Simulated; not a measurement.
## Scatterers in a linear Si chain

Aim: how strongly do single defects scatter electrons in this chain?

Method: DFT RPBE, plane waves, PAW; relaxation of a chain's period, in the first sound run; inputs show where later runs differ.

Most raw output is cut from this account.

## (1) The structure

The cell holds 1 atom: 1 Si. Its edges and angles: a = 7.500 Å, b = 7.500 Å, c = 2.065 Å, α = 90.0°, β = 90.0°, γ = 90.0°. Vacuum lies along a and b. The structure's axis is c.

## (2) Relaxation of atoms and period

Band widths follow the bond lengths, so the chain is relaxed first. The atoms and the third cell vector are free; the box across stays fixed as vacuum. Moments are seeded so that a magnetic state can form if it lies lower. A Fermi-Dirac smearing is set since the result may be a metal. The pressure printed is a third of the stress's trace over the whole box, vacuum included; only the stress along the axis is relaxed.

input.yaml reads:

```yaml
crystal:
  lattice:
    - [7.5, 0.0, 0.0]
    - [0.0, 7.5, 0.0]
    - [0.0, 0.0, 2.0646]
  atoms:
    - { symbol: Si, position: [0.5, 0.5, 0.0], spin: 0.3 }
magnetization:
  spin_polarized: true
kpoints:
  mp_grid: { grid: [1, 1, 39] }
scf:
  occupations: { method: fermi_dirac, width: 0.05 }
hamiltonian:
  xc: rpbe
relax:
  cell: { fix: [a, b, alpha, beta, gamma] }
  max_steps: 60
```

On the command line:

```console
> dft run input.yaml --threads 4 --pin off --max-ram 8192MiB --backend cpu --events-out ev --progress --plain --runs-dir out
```

Run time: 5.8 s. Hardware: 4 threads of Arm Neoverse V2, shared host; peak memory 0.34 GiB.

Step by step:

| step | energy less that of the first step (eV) | largest force component (eV/Å) | pressure (GPa) | volume (Å³) |
| --- | --- | --- | --- | --- |
| 1 | 0.0000 | 0.0000 | 1.22 | 116.13 |
| 2 | -0.0469 | 0.0000 | 0.92 | 118.81 |
| 3 | -0.0997 | 0.0000 | 0.22 | 124.47 |
| 4 | -0.1015 | 0.0000 | 0.17 | 125.52 |
| 5 | -0.1011 | 0.0000 | -0.02 | 126.71 |
| 6 | -0.1018 | 0.0000 | 0.12 | 125.92 |
| 7 | -0.1018 | 0.0000 | 0.10 | 126.06 |
| 8* | -0.1024 | 0.0000 | 0.11 | 126.06 |

Relaxation steps marked * repeat the geometry before them on a plane-wave basis chosen anew for their cell, so energy and pressure can jump there. Relaxation step 5 was tried and not accepted.

| cell as run | before | after | change |
| --- | --- | --- | --- |
| c (Å) | 2.065 | 2.241 | +8.6 % |

Final coordinates:

```xyz
1
Lattice="7.5000 0.0000 0.0000 0.0000 7.5000 0.0000 0.0000 0.0000 2.2411" Properties=species:S:1:pos:R:3
Si    3.7500    3.7500    0.0000
```

Numbers from this step:

```
energy at zero smearing    : -637.0045 eV
cell length along the wire : 2.241 Å
```

The cell's length comes to 2.241 Å with no moment.

## (3) Bands of the perfect wire

This step: DFT RPBE, plane waves, PAW; channels and complex bands of a perfect chain.

At the relaxed period the Bloch states of the perfect chain are found at each energy: those that move forward count the open channels, and those that decay describe how a disturbance dies away inside the wire itself. An energy step of 0.035 eV is under the 0.039 eV that the program asks for its thermal average at 300 K.

input.yaml, the sections that differ from step 2:

```yaml
crystal:
  lattice:
    - [7.5, 0.0, 0.0]
    - [0.0, 7.5, 0.0]
    - [0.0, 0.0, 2.241131316]
  atoms:
    - { symbol: Si, position: [0.5, 0.5, 0.0] }
kpoints:
  mp_grid: { grid: [1, 1, 36] }
output:
  transmission:
    e_range: [-2, 2]
    de: 0.035
    kmesh: [1, 1]
    reduced_basis: true
    leads: [[0, 0]]
# scf, hamiltonian: as in step 2
# magnetization: removed
# relax: removed
```

Run time: 5.4 s. Hardware: 4 threads; peak memory 0.37 GiB.

This step gave:

```yaml
energy_at_zero_smearing: -637.0057 eV
channels_at_the_energy_nearest_the_fermi_level_one_spin: 3
conductance_of_the_lead_as_this_run_defines_it: 3.000 G₀
band_gap: 0 eV
```

Open channels of the lead, one spin against energy, zero at the Fermi level:

| energy (eV) | open channels of the lead, one spin |
| --- | --- |
| -1.300 | 0 |
| -1.195 | 3 |
| -1.090 | 3 |
| -0.985 | 3 |
| -0.915 | 3 |
| -0.810 | 3 |
| -0.705 | 3 |
| -0.600 | 3 |
| -0.495 | 3 |
| -0.390 | 3 |
| -0.285 | 3 |
| -0.215 | 3 |
| -0.110 | 3 |
| -0.005 | 3 |
| 0.100 | 3 |
| 0.205 | 3 |
| 0.310 | 3 |
| 0.415 | 3 |
| 0.485 | 3 |
| 0.590 | 3 |
| 0.695 | 3 |
| 0.800 | 3 |
| 0.905 | 3 |
| 1.010 | 3 |
| 1.115 | 3 |
| 1.185 | 3 |
| 1.290 | 3 |
| 1.395 | 3 |
| 1.500 | 3 |
| 1.605 | 3 |
| 1.710 | 3 |
| 1.815 | 3 |
| 1.885 | 3 |

The slowest values at each energy, most degenerate partners merged, listed up to 1.5 1/Å. Im kz of the slowest decaying states against energy, zero at the Fermi level:

```csv
energy (eV),decay 1 (Å⁻¹),decay 2 (Å⁻¹),decay 3 (Å⁻¹),decay 4 (Å⁻¹)
-2.0000,0.109,0.449,1.20,1.35
-1.7550,0.0960,0.363,1.18,1.32
-1.5100,0.0736,0.247,1.15,1.30
-1.2650,0.0212,1.12,1.28,1.39
-0.9850,1.09,1.25,1.36,1.44
-0.7400,1.06,1.22,1.34,1.41
-0.4950,1.03,1.19,1.31,1.39
-0.2500,0.993,1.17,1.29,1.37
-0.0050,0.960,1.14,1.26,1.34
0.2400,0.926,1.11,1.23,1.32
0.4850,0.890,1.08,1.21,1.29
0.7650,0.848,1.04,1.18,1.26
1.0100,0.808,1.01,1.15,1.24
1.2550,0.767,0.981,1.12,1.21
1.5000,0.723,0.948,1.09,1.18
1.7450,0.677,0.913,1.06,1.15
```

By hand: the program gives 4.1323 × 10^14 S/m² over the cell's cross-section of 56.25 Å² = 5.625 × 10^-19 m², so one cell conducts 2.324 × 10^-4 S. Divided by G0 = 2e²/h = 7.748 × 10^-5 S this is 3.00 G0, a resistance of 4.30 kΩ.

At the computed energy nearest the Fermi level there are 3 channels a spin, and the thermal average gives 3.00 G₀.

## (4) Relaxation of the scattering region

This step: DFT RPBE, plane waves, PAW; relaxation of a junction in a chain, ends held.

System of this step: linear Si chain, one Si replaced by Ti. The cell holds 15 atoms: 14 Si and 1 Ti. Cell: a = 7.500 Å, b = 7.500 Å, c = 34.499 Å, α = 90.0°, β = 90.0°, γ = 90.0°. Regions: held atoms, 8 atoms (8 Si); free atoms, 7 atoms (6 Si and 1 Ti). Vacuum lies along a and b. The structure's axis is c.

7 atoms at the defect are free to relax, while 8 stay where the perfect chain has them, so that the ends still repeat as a lead.

input.yaml reads:

```yaml
crystal:
  lattice:
    - [7.5, 0.0, 0.0]
    - [0.0, 7.5, 0.0]
    - [0.0, 0.0, 34.4989697394]
  atoms:
    - { symbol: Si, position: [0.5, 0.5, 0.0] }
    - { symbol: Si, position: [0.5, 0.5, 0.064962268] }
    - { symbol: Si, position: [0.5, 0.5, 0.129924536] }
    - { symbol: Si, position: [0.5, 0.5, 0.194886804] }
    - { symbol: Si, position: [0.5, 0.5, 0.259849072] }
    - { symbol: Si, position: [0.5, 0.5, 0.32481134] }
    - { symbol: Si, position: [0.5, 0.5, 0.389773608] }
    - { symbol: Ti, position: [0.5, 0.5, 0.467518866], spin: 2.0 }
    - { symbol: Si, position: [0.5, 0.5, 0.545264124] }
    - { symbol: Si, position: [0.5, 0.5, 0.610226392] }
    - { symbol: Si, position: [0.5, 0.5, 0.67518866] }
    - { symbol: Si, position: [0.5, 0.5, 0.740150928] }
    - { symbol: Si, position: [0.5, 0.5, 0.805113196] }
    - { symbol: Si, position: [0.5, 0.5, 0.870075464] }
    - { symbol: Si, position: [0.5, 0.5, 0.935037732] }
magnetization:
  spin_polarized: true
kpoints:
  mp_grid: { grid: [1, 1, 2] }
scf:
  occupations: { method: fermi_dirac, width: 0.05 }
hamiltonian:
  xc: rpbe
relax:
  constraints: [{ sites: [0, 1, 2, 3, 11, 12, 13, 14] }]
  f_tol: 0.03
  max_steps: 40
```

Run time: 61 s. Hardware: 4 threads; peak memory 2.6 GiB.

The steps of the relaxation:

```
step  energy less that of the first step (eV)  largest force component (eV/Å)
   1                                   0.0000                          0.7860
   2                                  -0.0522                          0.4301
   3                                  -0.0863                          0.3752
   4                                  -0.1066                          0.0734
   5                                  -0.1086                          0.0243
```

Forces are held to the 16 operations that the run works with; a distortion that breaks them can't arise in this run.

The atoms that moved most (Å):

| atom | dx | dy | dz | length |
| --- | --- | --- | --- | --- |
| Si6 | 0.000 | 0.000 | 0.164 | 0.164 |
| Si10 | 0.000 | 0.000 | -0.164 | 0.164 |
| Si11 | 0.000 | 0.000 | -0.111 | 0.111 |
| Si5 | 0.000 | 0.000 | 0.111 | 0.111 |
| Si7 | 0.000 | 0.000 | 0.110 | 0.110 |
| Si9 | 0.000 | 0.000 | -0.110 | 0.110 |

Final coordinates:

```cif
data_structure
_symmetry_space_group_name_H-M 'P 1'
_symmetry_Int_Tables_number 1
_cell_length_a 7.5000
_cell_length_b 7.5000
_cell_length_c 34.4990
_cell_angle_alpha 90.000
_cell_angle_beta 90.000
_cell_angle_gamma 90.000
_cell_volume 1940.57
loop_
_atom_site_label
_atom_site_type_symbol
_atom_site_fract_x
_atom_site_fract_y
_atom_site_fract_z
_atom_site_occupancy
Si1 Si 0.50000 0.50000 0.00000 1
Si2 Si 0.50000 0.50000 0.06496 1
Si3 Si 0.50000 0.50000 0.12992 1
Si4 Si 0.50000 0.50000 0.19489 1
Si5 Si 0.50000 0.50000 0.26308 1
Si6 Si 0.50000 0.50000 0.32956 1
Si7 Si 0.50000 0.50000 0.39297 1
Ti8 Ti 0.50000 0.50000 0.46752 1
Si9 Si 0.50000 0.50000 0.54207 1
Si10 Si 0.50000 0.50000 0.60548 1
Si11 Si 0.50000 0.50000 0.67196 1
Si12 Si 0.50000 0.50000 0.74015 1
Si13 Si 0.50000 0.50000 0.80511 1
Si14 Si 0.50000 0.50000 0.87008 1
Si15 Si 0.50000 0.50000 0.93504 1
```

Numbers from this step:

```
energy at zero smearing : -11419.8013 eV
total moment            : 2.207 μB
absolute moment         : 5.354 μB
```

Site moment by atom:

```
atom  site moment (μB)
 Si1              0.01
 Si2             -0.05
 Si3              0.08
 Si4             -0.08
 Si5              0.08
 Si6              0.00
 Si7             -0.04
 Ti8              1.62
 Si9             -0.04
Si10              0.00
Si11              0.08
Si12             -0.08
Si13              0.08
Si14             -0.05
Si15              0.01
```

The largest force component on a free atom ends at 0.024 eV/Å, under the limit of 0.03. Ti ends nearest to Si at 2.57 Å and Si at 2.57 Å; its sphere holds +1.62 μB.

## (5) The open system, spin collinear, defect one Si replaced by Ti

This step: DFT RPBE, plane waves, PAW; transmission of a junction in a chain.

The cell is now read as a scatterer between two semi-infinite leads, named by two sites one period apart. The scattering states in its self-consistent potential are matched to the leads' states at each energy. One point across is taken, as for a wire in vacuum.

input.yaml reads:

```yaml
crystal:
  lattice:
    - [7.5, 0.0, 0.0]
    - [0.0, 7.5, 0.0]
    - [0.0, 0.0, 34.4989697394]
  atoms:
    - { symbol: Si, position: [0.5, 0.5, 0.0] }
    - { symbol: Si, position: [0.5, 0.5, 0.064962268], spin: -0.05 }
    - { symbol: Si, position: [0.5, 0.5, 0.129924536], spin: 0.08 }
    - { symbol: Si, position: [0.5, 0.5, 0.194886804], spin: -0.08 }
    - { symbol: Si, position: [0.5, 0.5, 0.2630755923], spin: 0.08 }
    - { symbol: Si, position: [0.5, 0.5, 0.3295609541] }
    - { symbol: Si, position: [0.5, 0.5, 0.3929669632] }
    - { symbol: Ti, position: [0.5, 0.5, 0.467518866], spin: 1.62 }
    - { symbol: Si, position: [0.5, 0.5, 0.5420707688] }
    - { symbol: Si, position: [0.5, 0.5, 0.6054767779] }
    - { symbol: Si, position: [0.5, 0.5, 0.6719621397], spin: 0.08 }
    - { symbol: Si, position: [0.5, 0.5, 0.740150928], spin: -0.08 }
    - { symbol: Si, position: [0.5, 0.5, 0.805113196], spin: 0.08 }
    - { symbol: Si, position: [0.5, 0.5, 0.870075464], spin: -0.05 }
    - { symbol: Si, position: [0.5, 0.5, 0.935037732] }
magnetization:
  spin_polarized: true
kpoints:
  mp_grid: { grid: [1, 1, 4] }
scf:
  occupations: { method: fermi_dirac, width: 0.05 }
hamiltonian:
  xc: rpbe
output:
  transmission:
    e_range: [-2, 2]
    de: 0.035
    kmesh: [1, 1]
    reduced_basis: true
    leads: [[14, 0]]
  dos: { projected: true, e_range: [-4, 3] }
  write_potential: true
  write_density: true
  volumetric_format: npy
  elf: true
```

It took 3.1 min on 4 threads; peak memory 3.2 GiB.

This step gave:

```
energy at zero smearing                                       : -11419.7937 eV
total moment                                                  : 2.182 μB
absolute moment                                               : 5.426 μB
transmission at the energy nearest the Fermi level, spin up   : 2.133
transmission at the energy nearest the Fermi level, spin down : 0.2210
channels at the energy nearest the Fermi level, spin up       : 3
channels at the energy nearest the Fermi level, spin down     : 3
step of the lead's Hamiltonian                                : 153.4 meV
conductance of the junction                                   : 1.153 G₀
```

The transmission by energy, zero at the Fermi level:

```csv
energy (eV),spin up,spin down
-2.000,0,0
-1.895,0,0
-1.790,0,0
-1.685,0,0
-1.615,0,0
-1.510,0,0
-1.405,0,0
-1.300,9.1e-5,0
-1.195,0.252,0
-1.160,1.36,0.00630
-1.090,1.88,0.0583
-1.055,1.95,0.170
-0.985,1.52,0.795
-0.915,1.67,0.298
-0.810,1.72,0.188
-0.705,1.65,0.208
-0.600,2.03,0.255
-0.530,2.23,0.274
-0.495,2.07,0.272
-0.390,1.33,0.242
-0.285,1.08,0.216
-0.215,1.13,0.208
-0.110,1.52,0.207
-0.005,2.13,0.221
0.030,2.22,0.230
0.100,2.12,0.259
0.205,1.83,0.347
0.310,1.79,0.522
0.415,1.97,0.770
0.485,2.12,0.906
0.555,2.18,0.969
0.590,2.17,0.973
0.695,1.99,0.910
0.800,1.79,0.819
0.905,1.66,0.761
1.010,1.61,0.754
1.115,1.62,0.803
1.185,1.64,0.870
1.290,1.68,1.03
1.395,1.73,1.26
1.500,1.78,1.54
1.605,1.85,1.82
1.710,1.93,2.04
1.815,2.04,2.16
1.885,2.12,2.21
```

The open channels of the lead by energy, zero at the Fermi level:

```csv
energy (eV),spin up,spin down
-2.00,0,0
-1.90,0,0
-1.79,0,0
-1.69,0,0
-1.58,0,0
-1.48,0,0
-1.37,2,0
-1.23,3,0
-1.12,3,3
-1.02,3,3
-0.92,3,3
-0.81,3,3
-0.70,3,3
-0.60,3,3
-0.49,3,3
-0.39,3,3
-0.28,3,3
-0.18,3,3
-0.07,3,3
-0.01,3,3
0.07,3,3
0.17,3,3
0.28,3,3
0.38,3,3
0.48,3,3
0.59,3,3
0.69,3,3
0.80,3,3
0.91,3,3
1.01,3,3
1.11,3,3
1.22,3,3
1.36,3,3
1.47,3,3
1.57,3,3
1.68,3,3
1.78,3,3
1.89,3,3
1.99,3,3
```

Projected DOS an atom over height of the atomic layer and energy from the Fermi level. Layers: Si Si Si Si Si Si Si Ti Si Si Si Si Si Si Si (hydrogen named only where alone); broadened by a Gaussian of 0.15 eV, since few k-points sample the long cell.

Ten even steps from '0' (0.00 states/eV) to '9' (4.91 states/eV), each cell a mean:
```
010100060001010
010101151101010
111111191111111
111121161121111
111120131021111
111120262021111
121220242022121
212321262123212
213212232212312
344334424433443
443334323433344
111011000110111
000000000000000
000000000000000
000000000000000
000000000000000
000000101000000
000000101000000
000000101000000
000000000000000
000000000000000
000000000000000
```
Columns: height of the atomic layer (Å) from 0 to 32.3 (not evenly spaced); rows upwards: energy from the Fermi level (eV) from -3.98 to 1.47.

Spin density in the ca plane at fractional y = 0.500, with atoms of Si and Ti within 0.2 Å of it.

Ten even steps from '0' (0.0 e/Å³) to '9' (1.3 e/Å³), each cell a mean:
```
00000000000000000000000000000000000000000000
00000000000000000000000000000000000000000000
00000000000000000000000000000000000000000000
00000000000000000000000000000000000000000000
00000000000000000000000000000000000000000000
00000000000000000000000000000000000000000000
00000000000000000000000000000000000000000000
00000000000000000000000012310000000000000000
00000000000000000000000036730000000000000000
00000000000000000000000029920000000000000000
00000000000000000000000028830000000000000000
00000000000000000000000024520000000000000000
00000000000000000000000011110000000000000000
00000000000000000000000000000000000000000000
00000000000000000000000000000000000000000000
00000000000000000000000000000000000000000000
00000000000000000000000000000000000000000000
00000000000000000000000000000000000000000000
00000000000000000000000000000000000000000000
00000000000000000000000000000000000000000000
```
Columns run along c (16.0 Å, from fractional 0.20 to 0.66 of the cell), rows up along a (7.5 Å). Atoms in or near the plane, at fractional coordinates: Si at (0.26, 0.50), Si at (0.33, 0.50), Si at (0.39, 0.50), Ti at (0.47, 0.50), Si at (0.54, 0.50), Si at (0.61, 0.50).

Electrostatic potential energy in the ca plane at fractional y = 0.500, with atoms of Si and Ti within 0.2 Å of it. With pseudopotentials it is smooth inside the atoms' cores, unlike the true potential.

Ten even steps from '0' (-56 eV) to '9' (2 eV), each cell a mean:
```
99999999999999999999999999999999999999999999
99999999999999999999999999999999999999999999
99999999999999999999999999999999999999999999
99999999999999999999999999999999999999999999
99999999999999999999999999999999999999999999
99999999999999999999999999999999999999999999
89999989999988999988999988889999889999889999
67898766898766788766789875578998667888667898
14786202687411477411488743347885113775113786
01675000376100266100278632236872001673001674
02685100477200377200278632236873002673002675
36887534788634688634688864458886436887435887
88999888899888899888899887788998888998888999
99999999999999999999999998899999999999999999
99999999999999999999999999999999999999999999
99999999999999999999999999999999999999999999
99999999999999999999999999999999999999999999
99999999999999999999999999999999999999999999
99999999999999999999999999999999999999999999
99999999999999999999999999999999999999999999
```
Columns run along c (16.0 Å, from fractional 0.20 to 0.66 of the cell; values clipped at the 3rd and 97th percentile), rows up along a (7.5 Å). Atoms in or near the plane, at fractional coordinates: Si at (0.26, 0.50), Si at (0.33, 0.50), Si at (0.39, 0.50), Ti at (0.47, 0.50), Si at (0.54, 0.50), Si at (0.61, 0.50).

Valence density in the ca plane at fractional y = 0.500, with atoms of Si and Ti within 0.2 Å of it. It is the smooth field of the valence electrons, not physical close to the nuclei.

Ten steps, logarithmic in the rise over the least value, from '0' (0.00 × 1e0 e/Å³) to '9' (9.44 × 1e0 e/Å³), each cell a mean:
```
00000000000000000000000000000000000000000000
00000000000000000000000000000000000000000000
00000000000000000000000000000000000000000000
00000000000000000000000000000000000000000000
00000000000000000000000000000000000000000000
10000111000011100111100000000001111001110000
21111222111122211222211112211112222112222111
33222333222333332333322235532223333223333222
23333323333322333322332368873233323333323333
13333212344311344311333489984333213443213443
23333322333322344322333479974333223443223333
33333333333333333333332257753233333333333333
22222222222222222222221123321122222222222222
11111111111111111111111011110111111111111111
00000000000000000000000000000000000000000000
00000000000000000000000000000000000000000000
00000000000000000000000000000000000000000000
00000000000000000000000000000000000000000000
00000000000000000000000000000000000000000000
00000000000000000000000000000000000000000000
```
Columns run along c (16.0 Å, from fractional 0.20 to 0.66 of the cell), rows up along a (7.5 Å). Atoms in or near the plane, at fractional coordinates: Si at (0.26, 0.50), Si at (0.33, 0.50), Si at (0.39, 0.50), Ti at (0.47, 0.50), Si at (0.54, 0.50), Si at (0.61, 0.50).

By hand: the program gives 1.5875 × 10^14 S/m² over the cell's cross-section of 56.25 Å² = 5.625 × 10^-19 m², so one cell conducts 8.930 × 10^-5 S. Divided by G0 = 2e²/h = 7.748 × 10^-5 S this is 1.15 G0, a resistance of 11.2 kΩ.

The conductance is 1.15 G₀, with 3 spin-up and 3 spin-down channels open in the lead. The lead's Hamiltonian steps by 153.4 meV, which the program calls too much for a lead. The largest term of the program's error estimate is 48 %.

[end of part 1 of 3]

[Logs are printed without paths, hosts, clocks, repeated set-up lines and the standing remarks that a program may print on its own settings, such as how far it seeks lower states.]

[Hosts, paths, dates, database ids (printed as entryN), source tags and the programs' standing remarks are cut or masked in the printed files.]
